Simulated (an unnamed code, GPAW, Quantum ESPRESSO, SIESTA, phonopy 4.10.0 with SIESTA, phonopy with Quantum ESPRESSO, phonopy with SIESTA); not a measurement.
# InH (P6_3/mmc): frozen phonons in the unit cell, part 2 of 2

Wanted: relaxed cell and Γ modes of InH (P6_3/mmc), from more than one program.

Quantum ESPRESSO 7.5; DFT LDA, scalar-relativistic, plane waves, JTH PAW pseudopotentials (first level; the others are named where they enter).

So far. Step 5 (From forces to phonons, Quantum ESPRESSO LDA (own cell)): The lowest optical mode at Γ is imaginary, 857i cm⁻¹. Step 6 (Displaced cells, SIESTA LDA DZP): The largest force components lie between 0.022 and 0.049 eV/Å.

The structure was built from a prototype and need not be the compound's stable phase.

## (7) From forces to phonons, SIESTA LDA DZP

Level of this step: DFT LDA, numerical atomic orbitals (DZP), PseudoDojo norm-conserving pseudopotentials converted to PSML (phonopy 4.10.0 with SIESTA).

Input file phonons.py:

```python
import numpy as np
import phonopy

ph = phonopy.load('phonopy_disp.yaml', produce_fc=False, is_nac=False)
f = np.load('forces.npy')
ph.forces = f - f.mean(axis=1, keepdims=True)
ph.produce_force_constants()
ph.symmetrize_force_constants()
ph.run_qpoints([[0, 0, 0]])
print('THz', np.round(ph.qpoints.frequencies[0], 3))
ph.set_irreps([0, 0, 0], degeneracy_tolerance=0.05)
ph.show_irreps()
```

Run with:

```sh
$ python phonons.py
```

What it wrote:

```text
THz [-24.831  -6.098  -2.189  -2.189  -0.      0.      0.      3.732  13.485
  13.485  15.096  15.096]

-------------------------------
  Irreducible representations
-------------------------------
q-point: [0. 0. 0.]
Point group: 6/mmm
Point group at q-point: 6/mmm

Original rotation matrices:

     1         2         3         4         5         6
 --------  --------  --------  --------  --------  --------
  1  0  0  -1  0  0   1 -1  0  -1  1  0   0 -1  0   0  1  0
  0  1  0   0 -1  0   1  0  0  -1  0  0   1 -1  0  -1  1  0
  0  0  1   0  0 -1   0  0  1   0  0 -1   0  0  1   0  0 -1

     7         8         9        10        11        12
 --------  --------  --------  --------  --------  --------
 -1  0  0   1  0  0  -1  1  0   1 -1  0   0  1  0   0 -1  0
  0 -1  0   0  1  0  -1  0  0   1  0  0  -1  1  0   1 -1  0
  0  0  1   0  0 -1   0  0  1   0  0 -1   0  0  1   0  0 -1

    13        14        15        16        17        18
 --------  --------  --------  --------  --------  --------
  0 -1  0   0  1  0  -1  0  0   1  0  0  -1  1  0   1 -1  0
 -1  0  0   1  0  0  -1  1  0   1 -1  0   0  1  0   0 -1  0
  0  0 -1   0  0  1   0  0 -1   0  0  1   0  0 -1   0  0  1

    19        20        21        22        23        24
 --------  --------  --------  --------  --------  --------
  0  1  0   0 -1  0   1  0  0  -1  0  0   1 -1  0  -1  1  0
  1  0  0  -1  0  0   1 -1  0  -1  1  0   0 -1  0   0  1  0
  0  0 -1   0  0  1   0  0 -1   0  0  1   0  0 -1   0  0  1

Transformation matrix:

 1.000 -0.000  0.000
 0.000  1.000  0.000
 0.000  0.000  1.000

Rotation matrices after transformation matrix:

     E         i        C6        S3        C3        S6
 --------  --------  --------  --------  --------  --------
  1  0  0  -1  0  0   1 -1  0  -1  1  0   0 -1  0   0  1  0
  0  1  0   0 -1  0   1  0  0  -1  0  0   1 -1  0  -1  1  0
  0  0  1   0  0 -1   0  0  1   0  0 -1   0  0  1   0  0 -1

    C2        sgh       C3        S6        C6        S3
 --------  --------  --------  --------  --------  --------
 -1  0  0   1  0  0  -1  1  0   1 -1  0   0  1  0   0 -1  0
  0 -1  0   0  1  0  -1  0  0   1  0  0  -1  1  0   1 -1  0
  0  0  1   0  0 -1   0  0  1   0  0 -1   0  0  1   0  0 -1

   C2''       sgv       C2'       sgd      C2''       sgv
 --------  --------  --------  --------  --------  --------
  0 -1  0   0  1  0  -1  0  0   1  0  0  -1  1  0   1 -1  0
 -1  0  0   1  0  0  -1  1  0   1 -1  0   0  1  0   0 -1  0
  0  0 -1   0  0  1   0  0 -1   0  0  1   0  0 -1   0  0  1

    C2'       sgd      C2''       sgv       C2'       sgd
 --------  --------  --------  --------  --------  --------
  0  1  0   0 -1  0   1  0  0  -1  0  0   1 -1  0  -1  1  0
  1  0  0  -1  0  0   1 -1  0  -1  1  0   0 -1  0   0  1  0
  0  0 -1   0  0  1   0  0 -1   0  0  1   0  0 -1   0  0  1

Character table:

  1 ( -24.831): B1g
    ( 1,   0.0) ( 1,   0.0) ( 1, 180.0) ( 1, 180.0) ( 1,   0.0) ( 1,   0.0)
    ( 1, 180.0) ( 1, 180.0) ( 1,   0.0) ( 1,   0.0) ( 1, 180.0) ( 1, 180.0)
    ( 1, 180.0) ( 1, 180.0) ( 1,   0.0) ( 1,   0.0) ( 1, 180.0) ( 1, 180.0)
    ( 1,   0.0) ( 1,   0.0) ( 1, 180.0) ( 1, 180.0) ( 1,   0.0) ( 1,   0.0)

  2 (  -6.098): A2u
    ( 1,   0.0) ( 1, 180.0) ( 1,   0.0) ( 1, 180.0) ( 1,   0.0) ( 1, 180.0)
    ( 1,   0.0) ( 1, 180.0) ( 1,   0.0) ( 1, 180.0) ( 1,   0.0) ( 1, 180.0)
    ( 1, 180.0) ( 1,   0.0) ( 1, 180.0) ( 1,   0.0) ( 1, 180.0) ( 1,   0.0)
    ( 1, 180.0) ( 1,   0.0) ( 1, 180.0) ( 1,   0.0) ( 1, 180.0) ( 1,   0.0)

  3 (  -2.189): E2g
    ( 2,   0.0) ( 2,   0.0) ( 1, 180.0) ( 1, 180.0) ( 1, 180.0) ( 1, 180.0)
    ( 2,   0.0) ( 2,   0.0) ( 1, 180.0) ( 1, 180.0) ( 1, 180.0) ( 1, 180.0)
    ( 0,   0.0) ( 0,   0.0) ( 0,   0.0) ( 0,   0.0) ( 0,   0.0) ( 0,   0.0)
    ( 0,   0.0) ( 0,   0.0) ( 0,   0.0) ( 0,   0.0) ( 0,   0.0) ( 0,   0.0)

  5 (  -0.000): Not found. Try adjusting tolerance value in IRREPS.
    ( 3,   0.0) ( 3, 180.0) ( 2,   0.0) ( 2, 180.0) ( 0,   0.0) ( 0,   0.0)
    ( 1, 180.0) ( 1,   0.0) ( 0,   0.0) ( 0,   0.0) ( 2,   0.0) ( 2, 180.0)
    ( 1, 180.0) ( 1,   0.0) ( 1, 180.0) ( 1,   0.0) ( 1, 180.0) ( 1,   0.0)
    ( 1, 180.0) ( 1,   0.0) ( 1, 180.0) ( 1,   0.0) ( 1, 180.0) ( 1,   0.0)

  8 (   3.732): B1g
[...]
9 (  13.485): E2g
    ( 2,   0.0) ( 2,   0.0) ( 1, 180.0) ( 1, 180.0) ( 1, 180.0) ( 1, 180.0)
    ( 2,   0.0) ( 2,   0.0) ( 1, 180.0) ( 1, 180.0) ( 1, 180.0) ( 1, 180.0)
    ( 0,   0.0) ( 0,   0.0) ( 0,   0.0) ( 0,   0.0) ( 0,   0.0) ( 0,   0.0)
    ( 0,   0.0) ( 0,   0.0) ( 0,   0.0) ( 0,   0.0) ( 0,   0.0) ( 0,   0.0)

 11 (  15.096): E1u
    ( 2,   0.0) ( 2, 180.0) ( 1,   0.0) ( 1, 180.0) ( 1, 180.0) ( 1,   0.0)
    ( 2, 180.0) ( 2,   0.0) ( 1, 180.0) ( 1,   0.0) ( 1,   0.0) ( 1, 180.0)
    ( 0,   0.0) ( 0,   0.0) ( 0,   0.0) ( 0,   0.0) ( 0,   0.0) ( 0,   0.0)
    ( 0,   0.0) ( 0,   0.0) ( 0,   0.0) ( 0,   0.0) ( 0,   0.0) ( 0,   0.0)
```

Numbers from this step:

```yaml
highest_optical_zone_centre_mode_no_lo_to_term: 503.5 cm⁻¹
lowest_optical_zone_centre_mode: -828.3 cm⁻¹
```

No LO-TO term; unit eigenvectors of the mass-weighted matrix. Modes at Γ, with each element's share of the kinetic energy (negative means imaginary):

| mode | frequency (cm⁻¹) | In % | H % |
| --- | --- | --- | --- |
| 1 | -828.3 | 0 | 100 |
| 2 | -203.4 | 1 | 99 |
| 3 | -73.0 | 95 | 5 |
| 4 | -73.0 | 95 | 5 |
| 5 | 0.0 | 99 | 1 |
| 6 | 0.0 | 99 | 1 |
| 7 | 0.0 | 99 | 1 |
| 8 | 124.5 | 100 | 0 |
| 9 | 449.8 | 5 | 95 |
| 10 | 449.8 | 5 | 95 |
| 11 | 503.5 | 1 | 99 |
| 12 | 503.5 | 1 | 99 |

The highest optical mode goes from 527 cm⁻¹ in the first level to 504 cm⁻¹ in the same cell.

## (8) Side by side: Quantum ESPRESSO LDA JTH PAW 40 (own cell) and SIESTA LDA DZP

Modes are matched by rank at each shared wavevector, so modes of unlike symmetry can be paired where their order differs.

Numbers from this step:

```
root-mean-square difference : 34.92 cm⁻¹
largest difference          : 59.78 cm⁻¹
```

Mode numbers are those of the first run; the acoustic modes at Γ are left out. Frequencies side by side, by row:

```csv
q (reciprocal lattice),mode,Quantum ESPRESSO LDA JTH PAW 40 (own cell) (cm⁻¹),SIESTA LDA DZP (cm⁻¹)
0 0 0,1,-857.2,-828.3
0 0 0,2,-243.4,-203.4
0 0 0,3,-70.28,-73.02
0 0 0,4,-70.28,-73.02
0 0 0,8,107.5,124.5
0 0 0,9,509.6,449.8
0 0 0,10,509.6,449.8
0 0 0,11,526.9,503.5
0 0 0,12,526.9,503.5
```

The largest difference on the solved modes is 59.8 cm⁻¹, 7.0 % of the first level's largest frequency in size, between 510 and 450 cm⁻¹ as paired by rank.

## (9) Forces on displaced atoms, GPAW LDA szp(dzp)

Atomic orbitals (szp(dzp)) on a grid make a smaller and less complete basis than plane waves.

This step: DFT LDA, scalar-relativistic, numerical atomic orbitals (szp(dzp)), GPAW PAW setups (GPAW 26.7.0).

Input file forces.py:

```python
import os
import numpy as np
from ase.io import read, write
from gpaw import GPAW, FermiDirac
from glob import glob
from ase.parallel import parprint, world

def calculator(label):
    return GPAW(mode='lcao', basis='szp(dzp)', h=0.14, xc='LDA', kpts={'size': (15, 15, 8), 'gamma': True},
                occupations=FermiDirac(0.1), convergence={'density': 1e-7}, maxiter=200, txt=label + '.txt')

forces = []
for name in sorted(glob('POSCAR-*')):
    atoms = read(name, format='vasp')
    atoms.calc = calculator(name.replace('POSCAR', 'disp'))
    forces.append(atoms.get_forces())
    parprint(name, 'energy', round(atoms.get_potential_energy(), 6), 'eV  largest force', round(float(abs(forces[-1]).max()), 5), 'eV/A', flush=True)
if world.rank == 0:
    np.save('forces.npy', np.array(forces))
```

Input file POSCAR:

```
In H 
 1.0000000000000000
     3.6770668729714080    0.0000000000000000    0.0000000000000000
    -1.8385334114857044    3.1844333378412037    0.0000000000000000
     0.0000000000000000    0.0000000000000000    5.3483960000000010
 In  H  
   2   2
Direct
  0.3333333333333334  0.6666666666666666  0.2500000000000000
  0.6666666666666666  0.3333333333333333  0.7500000000000000
  0.6666666666666666  0.3333333333333333  0.2500000000000000
  0.3333333333333334  0.6666666666666666  0.7500000000000000
```

Input file displace.py:

```python
import phonopy
from phonopy.interface.calculator import read_crystal_structure, write_supercells_with_displacements

cell, info = read_crystal_structure('POSCAR', interface_mode='vasp')
ph = phonopy.Phonopy(cell, supercell_matrix=[1, 1, 1], primitive_matrix='P')
ph.generate_displacements(distance=0.02)
write_supercells_with_displacements('vasp', ph.supercell, ph.supercells_with_displacements)
ph.save('phonopy_disp.yaml')
print(len(ph.supercells_with_displacements), 'displaced supercells of', len(ph.supercell), 'atoms')
```

Run with:

```sh
$ python displace.py
$ mpirun -n 4 gpaw python forces.py
```

What it wrote:

```text

```

Hardware: 4 MPI ranks of Arm Neoverse V1, shared host.

The run was cut off at its time limit.

The time allotted to this level ran out, so this level gives no phonons.

## (10) All levels side by side

Results are set side by side.

Optical modes at the zone centre, no LO-TO term. Levels:

| level | volume (Å³/atom) | highest (cm⁻¹) | median (cm⁻¹) | lowest optical (cm⁻¹) | imaginary modes |
| --- | --- | --- | --- | --- | --- |
| Quantum ESPRESSO LDA JTH PAW 40 (own cell) | 15.66 | 526.9 | 107.5 | -857.2 | 4 |
| SIESTA LDA DZP | 15.66 | 503.5 | 124.5 | -828.3 | 4 |

The highest mode spans 503.5 to 526.9 cm⁻¹ over the rows.

## (11) Summary of results

```
space group after relaxation                                                : P6_3/mmc
highest and lowest optical mode, Quantum ESPRESSO LDA JTH PAW 40 (own cell) : 527 and -857 cm⁻¹
highest and lowest optical mode, SIESTA LDA DZP                             : 504 and -828 cm⁻¹
highest optical zone-centre mode (no LO-TO term) (first level)              : 526.9 cm⁻¹
```

With Quantum ESPRESSO LDA the optical modes of InH at the zone centre run from 857i to 527 cm⁻¹, so the structure is a saddle point at this level. In the first level's cell, SIESTA LDA DZP misses Quantum ESPRESSO LDA JTH PAW 40 by 4.1 % of its largest frequency in size (root mean square). Imaginary modes count as negative numbers here; near zero a small change of the force constants moves a frequency far, so these shares overstate differences in soft modes and another measure could rank the levels otherwise. The levels ran on unlike k meshes (12×12×8 and 15×15×8), which enters the differences in a metal. Where modes are paired by rank, a crossing of modes can hide larger changes than these shares show. No phonons were obtained from GPAW LDA szp(dzp). Every level has imaginary modes at the zone centre, so this structure is a saddle point. These are harmonic frequencies at zero temperature: anharmonic shifts and linewidths and thermal expansion are left out. In a metal the frequencies hang on the k mesh and the smearing, most of all near Kohn anomalies. The unnamed code's run uses PAW files made for PBE under another functional. The structure is a hypothetical one, built on a prototype. The electrons are smeared by 0.1 eV in the forces, which acts like an electron temperature; in a metal or semimetal, modes can move by several per cent with it and with the k mesh.

[Host names and launcher messages were left out of these logs when they were recorded.]

[Logs are printed without paths, hosts, clocks, repeated set-up lines and the standing remarks that a program may print on its own settings, such as how far it seeks lower states.]

[Hosts, paths, dates, database ids (printed as entryN), source tags and the programs' standing remarks are cut or masked in the printed files.]
